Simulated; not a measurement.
Records of electronic-structure calculations.

```
! title: I(V) of Ir(100) / 4.5 Å / 2 layers Rh(100) / 4.5 Å / Ir(100)
! method: plane-wave DFT, PBE, PAW files; density and current solved under bias between two reservoirs (Landauer), atoms on ideal sites; PAW set soft_1
! program: unnamed code
! settings of one run: cutoff 420 eV, 7×7×1 k-mesh, Fermi-Dirac occupations, smearing width 0.1 eV, lead face Ir(100), film Rh(100), film layers 2, gap left 4.5 Å, gap right 4.5 Å, PAW set soft 1
! cost: 2 runs, 28 min in all on 4 threads of Arm Neoverse V1, shared host (the runs of this entry)
! notes: The program’s warnings: xc potential rough in thin density. On every other k-point the current without the probe differs by up to 10 % (at 0.5 V), so the mesh isn’t converged. Spin-orbit coupling is left out, which matters for Ir.
! conductance at 0 V, with the probe: 1.8e14 S/m²
! current density at 0.5 V, with the probe: 6.74e13 A/m²
! voltage drop at 0.5 V, with the probe: 0.472 V
CELL_PARAMETERS angstrom
2.71487 0.00000 0.00000
0.00000 2.71487 0.00000
0.00000 0.00000 70.93856
ATOMIC_POSITIONS crystal
Ir 0.00000 0.00000 0.09868
Ir 0.50000 0.50000 0.12574
Ir 0.00000 0.00000 0.15280
Ir 0.50000 0.50000 0.17986
Ir 0.00000 0.00000 0.20692
Ir 0.50000 0.50000 0.23398
Ir 0.00000 0.00000 0.26105
Ir 0.50000 0.50000 0.28811
Ir 0.00000 0.00000 0.31517
Ir 0.50000 0.50000 0.34223
Ir 0.00000 0.00000 0.36929
Ir 0.50000 0.50000 0.39635
Ir 0.00000 0.00000 0.42341
Rh 0.50000 0.50000 0.48685
Rh 0.00000 0.00000 0.51315
Ir 0.00000 0.00000 0.57659
Ir 0.50000 0.50000 0.60365
Ir 0.00000 0.00000 0.63071
Ir 0.50000 0.50000 0.65777
Ir 0.00000 0.00000 0.68483
Ir 0.50000 0.50000 0.71189
Ir 0.00000 0.00000 0.73895
Ir 0.50000 0.50000 0.76602
Ir 0.00000 0.00000 0.79308
Ir 0.50000 0.50000 0.82014
Ir 0.00000 0.00000 0.84720
Ir 0.50000 0.50000 0.87426
Ir 0.00000 0.00000 0.90132
```

[Logs are printed without paths, hosts, clocks, repeated set-up lines and the standing remarks that a program may print on its own settings, such as how far it seeks lower states.]

[Hosts, paths, dates, database ids (printed as entryN), source tags and the programs' standing remarks are cut or masked in the printed files.]
